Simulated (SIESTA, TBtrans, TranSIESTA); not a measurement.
# Transport through two Al(111) faces with their outer planes 2.6 Å apart, first of a series

Aim: the trend of the conductance over a series that starts from two Al(111) faces with their outer planes 2.6 Å apart. The current runs along the third cell vector; the first and last atoms are layers of the leads.

Method: PBE, numerical atomic orbitals (DZP), PseudoDojo norm-conserving files converted to PSML; Green functions with half-infinite leads, in the first sound run; inputs show where later runs differ, in SIESTA 5.4.2, TranSIESTA 5.4.2 and TBtrans 5.4.2.

## 1. Set-up

The cell holds 12 atoms: 12 Al. Its edges and angles: a = 2.857 Å, b = 2.857 Å, c = 28.257 Å, α = 90.0°, β = 90.0°, γ = 60.0°. Regions: left electrode layer, 3 atoms (3 Al); scattering region, 6 atoms (6 Al); right electrode layer, 3 atoms (3 Al). The structure's axis is c.

As a file:

```
Al
1.0
     2.85671    0.00000    0.00000
     1.42836    2.47398    0.00000
     0.00000    0.00000   28.25745
Al
12
Direct
  0.00000 0.00000 0.04127
  0.33333 0.33333 0.12382
  0.66667 0.66667 0.20636
  0.00000 0.00000 0.28891
  0.33333 0.33333 0.37145
  0.66667 0.66667 0.45399
  0.00000 0.00000 0.54601
  0.33333 0.33333 0.62855
  0.66667 0.66667 0.71109
  0.00000 0.00000 0.79364
  0.33333 0.33333 0.87618
  0.66667 0.66667 0.95873
```

## 2. The electrode

The half-infinite leads enter through self-energies, which come from the Hamiltonian of one bulk principal layer. This run also gives the lead's Fermi level, to which the junction is matched.

Input file ELEC.fdf:

```
SystemLabel ELEC
NumberOfAtoms 3
NumberOfSpecies 1
%block ChemicalSpeciesLabel
  1 13 Al
%endblock ChemicalSpeciesLabel
LatticeConstant 1.0 Ang
%block LatticeVectors
  2.856711 0.000000 0.000000
  1.428356 2.473985 0.000000
  0.000000 0.000000 6.997485
%endblock LatticeVectors
AtomicCoordinatesFormat Ang
%block AtomicCoordinatesAndAtomicSpecies
  0.000000 0.000000 1.166248 1
  1.428356 0.824662 3.498743 1
  2.856711 1.649323 5.831238 1
%endblock AtomicCoordinatesAndAtomicSpecies
XC.Functional GGA
XC.Authors PBE
PAO.BasisSize DZP
PAO.EnergyShift 0.01 Ry
PAO.SplitNorm 0.15
Mesh.Cutoff 250 Ry
ElectronicTemperature 300 K
Spin non-polarized
MaxSCFIterations 200
SCF.MustConverge true
SCF.DM.Tolerance 0.0001
SCF.H.Tolerance 0.001 eV
SCF.Mixer.Method Pulay
SCF.Mixer.Weight 0.05
SCF.Mixer.History 10
WriteMullikenPop 1
%block kgrid.MonkhorstPack
  10 0 0 0.0
  0 10 0 0.0
  0 0 14 0.0
%endblock kgrid.MonkhorstPack
Diag.ParallelOverK true
TS.HS.Save true
TS.DE.Save true
```

Command:

```sh
$ OMP_NUM_THREADS=1 mpirun -n 4 siesta ELEC.fdf > s0.lead.out
```

Log:

```text
[set-up: chosen lines alone; mixer, timer, moment and ruler lines and repeats of a warning are left out throughout]
                           *  WELCOME TO SIESTA  *
reinit: Reading from file ELEC.fdf
reinit: System Label: ELEC
%block PAO.Basis                 # Define Basis set
# WARNING: This information might be incomplete!
Al                    2                    # Species label, number of l-shells
 n=3   0   2                         # n, l, Nzeta
   6.130      4.449
   1.000      1.000
 n=3   1   2 P   1                   # n, l, Nzeta, Polarization, NzetaPol
   7.969      5.883
   1.000      1.000
%endblock PAO.Basis
siesta: System type = bulk
initatomlists: Number of atoms, orbitals, and projectors:      3    39    54
redata: Spin configuration                          = none
redata: Mesh Cutoff                                 =   250.0000 Ry
redata: Max. number of SCF Iter                     =      200
Total number of electrons:     9.000000
siesta: k-grid: Number of k-points = 760
Attempting to read DM from file... Failed...
InitMesh: MESH = 24 x 24 x 72 = 41472
InitMesh: Mesh cutoff (required, used) =   250.000   260.094 Ry
[...]
iscf     Eharris(eV)        E_KS(eV)     FreeEng(eV)     dDmax    Ef(eV) dHmax(eV)
   scf:    1     -180.318969     -188.918706     -188.922115  1.649283 -4.521810  0.068800
   scf:    2     -188.919394     -188.919050     -188.922473  0.001821 -4.523601  0.065170
   scf:    3     -188.924782     -188.921995     -188.925636  0.031038 -4.556494  0.000703
   scf:    4     -188.922000     -188.921998     -188.925637  0.000237 -4.556341  0.000386
   scf:    5     -188.921997     -188.921998     -188.925637  0.000096 -4.556572  0.000046
SCF Convergence by DM+H criterion
max |DM_out - DM_in|         :     0.0000958311
max |H_out - H_in|      (eV) :     0.0000460933
SCF cycle converged after 5 iterations
[...]
siesta: E_KS(eV) =             -188.9220
[...]
Max    0.000001    constrained
[...]
siesta: Final energy (eV):
siesta:  Band Struct. =     -82.033677
siesta:       Kinetic =      69.323179
siesta:       Hartree =       0.282152
siesta:         Edftu =       0.000000
siesta:       Eso     =       0.000000
siesta:    Ext. field =       0.000000
siesta:         Exch. =     -75.419854
siesta:         Corr. =     -12.986042
siesta:     Bulk bias =       0.000000
siesta:   Exch.-corr. =     -88.405896
siesta:  Ion-electron =     -63.379743
siesta:       Ion-ion =    -106.741689
siesta:       Ekinion =       0.000000
siesta: D3 dispersion =       0.000000
siesta:         Total =    -188.921998
siesta:         Fermi =      -4.556572
[...]
WARNING: BASIS_ENTHALPY and BASIS_HARRIS_ENTHALPY files are deprecated. They will be removed in future releases.
[...]
Mulliken Atomic Populations:
Atom #   charge [q] valence [e]  Species
     1     0.000000    3.000000  Al
     2    -0.000000    3.000000  Al
     3    -0.000000    3.000000  Al
--------------------
 Total    -0.000000
[...]
Job completed
Job completed
```

Run time: 8.1 s. Hardware: 4 MPI ranks of Arm Neoverse V2, shared host; peak memory 0.68 GiB.

This step gave:

| Property | Result |
| --- | --- |
| free energy | -188.9256 eV |
| Fermi energy | -4.557 eV |
| orbitals | 39 |
| largest coupling past the next principal layer | 1.08e-7 eV |

SIESTA lists orbital radii in bohr. The longest on the lead's atoms, 7.97 bohr, is 4.22 Å, so two such orbitals overlap up to 8.43 Å; the nearest atoms of layers two apart are 9.47 Å apart. The projectors of the pseudopotentials let the Hamiltonian reach a little farther than the overlap.

A principal layer may touch only the next one. The stored Hamiltonian's elements past the next layer are 1.1e-7 eV at most, small enough to leave out.

## 3. Self-consistent junction, 0 V, case gap 2.6 Å

This step: PBE, numerical atomic orbitals (DZP), PseudoDojo norm-conserving files converted to PSML; open system by non-equilibrium Green functions (TranSIESTA 5.4.2).

Now the junction itself. A periodic cycle gives a start, then the density is found from Green functions with open boundaries, summed on a complex contour that starts below the deepest valence shell.

Input file DEV.fdf:

```
SystemLabel DEV
NumberOfAtoms 12
NumberOfSpecies 1
%block ChemicalSpeciesLabel
  1 13 Al
%endblock ChemicalSpeciesLabel
LatticeConstant 1.0 Ang
%block LatticeVectors
  2.856711 0.000000 0.000000
  1.428356 2.473985 0.000000
  0.000000 0.000000 28.257446
%endblock LatticeVectors
AtomicCoordinatesFormat Ang
%block AtomicCoordinatesAndAtomicSpecies
  0.000000 0.000000 1.166248 1
  1.428356 0.824662 3.498743 1
  2.856711 1.649323 5.831238 1
  0.000000 0.000000 8.163733 1
  1.428356 0.824662 10.496228 1
  2.856711 1.649323 12.828723 1
  0.000000 0.000000 15.428723 1
  1.428356 0.824662 17.761218 1
  2.856711 1.649323 20.093713 1
  0.000000 0.000000 22.426208 1
  1.428356 0.824662 24.758703 1
  2.856711 1.649323 27.091198 1
%endblock AtomicCoordinatesAndAtomicSpecies
XC.Functional GGA
XC.Authors PBE
PAO.BasisSize DZP
PAO.EnergyShift 0.01 Ry
PAO.SplitNorm 0.15
Mesh.Cutoff 250 Ry
ElectronicTemperature 300 K
Spin non-polarized
MaxSCFIterations 200
SCF.MustConverge true
SCF.DM.Tolerance 0.002
SCF.H.Tolerance 0.03 eV
TS.SCF.DM.Tolerance 0.0001
TS.SCF.H.Tolerance 2.205e-04 Ry
SCF.Mixer.Method Pulay
SCF.Mixer.Weight 0.05
SCF.Mixer.History 10
WriteMullikenPop 1
%block kgrid.MonkhorstPack
  10 0 0 0.0
  0 10 0 0.0
  0 0 2 0.0
%endblock kgrid.MonkhorstPack
%block TS.Elecs
  Left
  Right
%endblock TS.Elecs
%block TS.Elec.Left
  HS ELEC.TSHS
  DM-init bulk
  chemical-potential Left
  semi-inf-direction -A3
  electrode-position 1
  bulk true
  Eta 0.0001 eV
  Out-of-core true
  tbt.Out-of-core false
%endblock TS.Elec.Left
%block TS.Elec.Right
  HS ELEC.TSHS
  DM-init bulk
  chemical-potential Right
  semi-inf-direction +A3
  electrode-position end -1
  bulk true
  Eta 0.0001 eV
  Out-of-core true
  tbt.Out-of-core false
%endblock TS.Elec.Right
%block TS.ChemPots
  Left
  Right
%endblock TS.ChemPots
%block TS.ChemPot.Left
  mu V/2
  contour.eq
    begin
      C-Left
      T-Left
    end
%endblock TS.ChemPot.Left
%block TS.Contour.C-Left
  part circle
  from -30.0 eV + V/2 to -10 kT + V/2
  points 25
  method g-legendre
%endblock TS.Contour.C-Left
%block TS.Contour.T-Left
  part tail
  from prev to inf
  points 10
  method g-fermi
%endblock TS.Contour.T-Left
%block TS.ChemPot.Right
  mu -V/2
  contour.eq
    begin
      C-Right
      T-Right
    end
%endblock TS.ChemPot.Right
%block TS.Contour.C-Right
  part circle
  from -30.0 eV - V/2 to -10 kT - V/2
  points 25
  method g-legendre
%endblock TS.Contour.C-Right
%block TS.Contour.T-Right
  part tail
  from prev to inf
  points 10
  method g-fermi
%endblock TS.Contour.T-Right
TS.Elecs.Neglect.Principal true
TS.Contours.Eq.Pole 2.5 eV
%block TS.Contours.nEq
  neq
%endblock TS.Contours.nEq
%block TS.Contour.nEq.neq
  part line
  from -|V|/2 - 5 kT to |V|/2 + 5 kT
  delta 0.02 eV
  method mid-rule
%endblock TS.Contour.nEq.neq
Diag.ParallelOverK true
SaveElectrostaticPotential true
DM.UseSaveDM true
SolutionMethod transiesta
TS.Voltage 0 eV
TS.SCF.dQ.Converge false
TS.Contours.nEq.Eta 0.005 eV
```

Command:

```sh
$ OMP_NUM_THREADS=1 mpirun -n 4 siesta DEV.fdf > s0.scf0.out
```

Log:

```text
[set-up: chosen lines alone; mixer, timer, moment and ruler lines and repeats of a warning are left out throughout]
                           *  WELCOME TO SIESTA  *
reinit: Reading from file DEV.fdf
reinit: System Label: DEV
# WARNING: This information might be incomplete!
siesta: System type = bulk
initatomlists: Number of atoms, orbitals, and projectors:     12   156   216
redata: Spin configuration                          = none
redata: Mesh Cutoff                                 =   250.0000 Ry
redata: Max. number of SCF Iter                     =      200
Total number of electrons:    36.000000
siesta: k-grid: Number of k-points = 116
Electrode: Left has very few k-points in the semi-infinite direction, at least 20 is recommended.
ts: Voltage                                         =    0.0000 Volts
ts: Electronic temperature                          =  300.000000 K
ts: Solution method                                 =    BTD
ts:           >> Electrodes <<
ts: >> Left
ts:   Semi-infinite direction for electrode         = negative wrt. E3
ts:   Chemical shift                                =    0.000000 eV
ts:   Electronic temperature                        =  300.000000 K
ts:   Bulk H, S in electrode region                 =    T
ts: >> Right
ts:   Semi-infinite direction for electrode         = positive wrt. E3
ts:   Chemical shift                                =    0.000000 eV
ts:   Electronic temperature                        =  300.000000 K
ts:   Bulk H, S in electrode region                 =    T
ts:            >> Residual contour <<
ts:    Number of poles                              =   16
ts:          >> Equilibrium contour <<
 Left principal cell is extending out with 384 elements:
    Atom 3 connects with atom 1
    Orbital 37 connects with orbital 11
    Hamiltonian value: |H(37,6368)|@R=2 =  0.108E-06 eV
    Overlap          :  S(37,6368)|@R=2 =   0.00
 Right principal cell is extending out with 384 elements:
    Atom 1 connects with atom 3
    Orbital 11 connects with orbital 37
    Hamiltonian value: |H(11,9826)|@R=-2 =  0.108E-06 eV
    Overlap          :  S(11,9826)|@R=-2 =   0.00
Attempting to read DM, EDM from TSDE file... Failed...
Attempting to read DM from file... Failed...
transiesta: Initialization run using siesta
InitMesh: MESH = 24 x 24 x 270 = 155520
InitMesh: Mesh cutoff (required, used) =   250.000   252.327 Ry
[...]
iscf     Eharris(eV)        E_KS(eV)     FreeEng(eV)     dDmax    Ef(eV) dHmax(eV)
   scf:    1     -721.702699     -755.472068     -755.490030  1.653112 -4.498066  6.377423
   scf:    2     -750.280332     -754.106871     -754.124864  0.008737 -4.640418 20.054024
   scf:    3     -755.604115     -755.617345     -755.635023  0.006523 -4.527409  0.711417
   scf:    4     -755.605732     -755.613841     -755.631581  0.001747 -4.534781  1.764479
   scf:    5     -755.633943     -755.627057     -755.645065  0.008725 -4.608323  0.618284
   scf:    6     -755.629736     -755.629088     -755.647354  0.008593 -4.671048  0.992717
   scf:    7     -755.471846     -755.585468     -755.604360  0.013699 -4.844819  3.302373
   scf:    8     -755.641197     -755.634454     -755.653105  0.001593 -4.809824  0.190638
   scf:    9     -755.632456     -755.634171     -755.652802  0.001074 -4.810848  0.414174
   scf:   10     -755.617811     -755.627814     -755.646450  0.003370 -4.827356  1.341224
mix: Pulay -- inversion failed, > SVD [rank/size] 7 / 9
   scf:   11     -755.634477     -755.634897     -755.653600  0.000812 -4.839754  0.050532
   scf:   12     -755.632830     -755.634283     -755.652948  0.000343 -4.833742  0.426691
   scf:   13     -755.634122     -755.634843     -755.653528  0.000240 -4.838897  0.169889
   scf:   14     -755.634371     -755.634634     -755.653324  0.000132 -4.840705  0.296014
   scf:   15     -755.634971     -755.634945     -755.653629  0.000096 -4.838187  0.008200
SCF Convergence by DM+H criterion
max |DM_out - DM_in|         :     0.0000957101
max |H_out - H_in|      (eV) :     0.0081997686
SCF cycle converged after 15 iterations
[...]
*  WELCOME TO TRANSIESTA  *
[...]
transiesta: Initializing bulk DM in electrodes.
[...]
transiesta: Charge distribution, target =     36.00000
Total charge                  [Q]  :     36.00316
Device                        [D]  :     17.03082
Left                          [E1] :     8.03303
Left                 / device [C1] :     0.96965
Right                         [E2] :     8.03303
Right                / device [C2] :     0.96965
Other                         [O]  :      0.96697
Excess charge                [dQ]  :  3.15654E-03
ts-q:         D        E1        C1        E2        C2         dQ
ts-q:    17.128     8.033     1.021     8.033     1.021  0.203E+00
[...]
iscf     Eharris(eV)        E_KS(eV)     FreeEng(eV)     dDmax    Ef(eV) dHmax(eV)
ts-scf:    1     -951.835485     -950.106141     -950.106141  0.023290 -4.838187  2.680023
ts-q:   652.194     8.033  -635.258     8.033  -636.005 -0.638E+03
ts-scf:    2  8765204.658189  2024084.855831  2024084.855831461.736043 -4.838187**********
ts-q:    17.185     8.033     0.912     8.033     0.913  0.428E-01
ts-scf:    3    -7677.657374     -947.709263     -947.709263461.726212 -4.838187  4.890857
ts-q:    17.165     8.033     0.961     8.033     0.959  0.118E+00
ts-scf:    4     -950.080034     -949.003909     -949.003909  0.018666 -4.838187  2.380546
[... further lines left out ...]
ts-q:    16.917     8.033     0.928     8.033     0.923 -0.200E+00
ts-scf:   20     -940.676682     -945.682375     -945.682375  0.057548 -4.838187  3.156136
ts-q:    17.072     8.033     0.972     8.033     0.973  0.494E-01
ts-scf:   21     -951.168523     -948.579912     -948.579912  0.041361 -4.838187  0.792462
ts-q:    17.051     8.033     0.968     8.033     0.969  0.213E-01
ts-scf:   22     -947.992315     -948.290810     -948.290810  0.004089 -4.838187  0.337192
ts-q:    17.047     8.033     0.968     8.033     0.968  0.155E-01
ts-scf:   23     -948.169439     -948.230836     -948.230836  0.000888 -4.838187  0.244736
ts-q:    17.038     8.033     0.966     8.033     0.966  0.310E-02
ts-scf:   24     -947.965231     -948.100204     -948.100204  0.002041 -4.838187  0.037120
ts-q:    17.034     8.033     0.965     8.033     0.965 -0.271E-02
ts-scf:   25     -947.974217     -948.038212     -948.038212  0.000919 -4.838187  0.053469
ts-q:    17.041     8.033     0.967     8.033     0.967  0.738E-02
ts-scf:   26     -948.255279     -948.145690     -948.145690  0.001483 -4.838187  0.102272
ts-q:    17.036     8.033     0.966     8.033     0.966  0.167E-03
ts-scf:   27     -947.991485     -948.069802     -948.069802  0.001220 -4.838187  0.011868
ts-q:    17.036     8.033     0.966     8.033     0.966 -0.282E-04
ts-scf:   28     -948.065083     -948.067472     -948.067472  0.000061 -4.838187  0.012325
ts-q:    17.037     8.033     0.966     8.033     0.966  0.207E-02
ts-scf:   29     -948.112659     -948.089774     -948.089774  0.000337 -4.838187  0.022401
ts-q:    17.037     8.033     0.966     8.033     0.966  0.917E-03
ts-scf:   30     -948.065333     -948.077727     -948.077727  0.000171 -4.838187  0.004449
ts-q:    17.036     8.033     0.966     8.033     0.966  0.699E-03
ts-scf:   31     -948.073139     -948.075465     -948.075465  0.000035 -4.838187  0.000452
SCF Convergence by DM+H criterion
max |DM_out - DM_in|         :     0.0000348824
max |H_out - H_in|      (eV) :     0.0004521079
     Q(TS) - Q(dev)          :     0.0006985599
SCF cycle converged after 31 iterations
[...]
siesta: E_KS(eV) =             -755.6587
[...]
Max    0.459812    constrained
[...]
Max    0.459812    constrained
[...]
transiesta: Charge distribution, target =     36.00000
Total charge                  [Q]  :     36.00070
Device                        [D]  :     17.03637
Left                          [E1] :     8.03303
Left                 / device [C1] :     0.96565
Right                         [E2] :     8.03303
Right                / device [C2] :     0.96565
Other                         [O]  :      0.96697
Excess charge                [dQ]  :  6.98560E-04
[...]
siesta: Final energy (eV):
siesta:  Band Struct. =    -337.350822
siesta:       Kinetic =     275.874320
siesta:       Hartree =      -6.406419
siesta:         Edftu =       0.000000
siesta:       Eso     =       0.000000
siesta:    Ext. field =       0.000000
siesta:         Exch. =    -301.091635
siesta:         Corr. =     -51.827267
siesta:     Bulk bias =       0.000000
siesta:   Exch.-corr. =    -352.918903
siesta:  Ion-electron =    -247.151847
siesta:       Ion-ion =    -425.055892
siesta:       Ekinion =       0.000000
siesta: D3 dispersion =       0.000000
siesta:         Total =    -755.658741
ts:         E-dN  =       0.000000
ts:     Band Stru =    -178.636146
ts:       Kinetic =     142.999619
ts:      Ion-elec =    -306.693870
ts:         Total =    -948.075465
siesta:         Fermi =      -4.838187
siesta: Atomic forces (eV/Ang):
siesta:      1    0.000000    0.000000   -0.000857
siesta:      2   -0.000001   -0.000000   -0.005560
siesta:      3    0.000000   -0.000001   -0.207202
siesta:      4    0.000000    0.000001   -0.010101
siesta:      5   -0.000001   -0.000000   -0.006301
siesta:      6    0.000001    0.000001    0.459673
siesta:      7   -0.000000   -0.000000   -0.459812
siesta:      8   -0.000001   -0.000001    0.006169
siesta:      9   -0.000001   -0.000002    0.010024
siesta:     10    0.000000   -0.000001    0.207243
siesta:     11   -0.000001   -0.000000    0.005704
siesta:     12    0.000000    0.000001    0.001020
siesta: ----------------------------------------
siesta:    Tot   -0.000002   -0.000003    0.000000
[...]
WARNING: BASIS_ENTHALPY and BASIS_HARRIS_ENTHALPY files are deprecated. They will be removed in future releases.
[...]
Mulliken Atomic Populations:
Atom #   charge [q] valence [e]  Species
     1     0.000001    2.999999  Al
     2    -0.000169    3.000169  Al
     3     0.000828    2.999172  Al
     4     0.006678    2.993322  Al
     5     0.014769    2.985231  Al
     6    -0.022453    3.022453  Al
     7    -0.022452    3.022452  Al
     8     0.014768    2.985232  Al
     9     0.006672    2.993328  Al
    10     0.000828    2.999172  Al
    11    -0.000170    3.000170  Al
    12     0.000001    2.999999  Al
--------------------
 Total    -0.000699
[...]
Job completed
Job completed
```

The job ended after 1.8 min (4 MPI ranks; peak memory 0.96 GiB).

Numbers from this step:

```
orbitals                         : 156
excess charge of the open region : 6.99e-4 e
```

The open region is not held to a fixed charge; it ends 7.0e-4 electron over neutrality, which is small.

(Continued in part 2 of 3.)

[Logs are printed without paths, hosts, clocks, repeated set-up lines and the standing remarks that a program may print on its own settings, such as how far it seeks lower states.]

[Hosts, paths, dates, database ids (printed as entryN), source tags and the programs' standing remarks are cut or masked in the printed files.]

[The hand estimate by Mott's formula is printed only where it lies within 25 % of the full integral.]
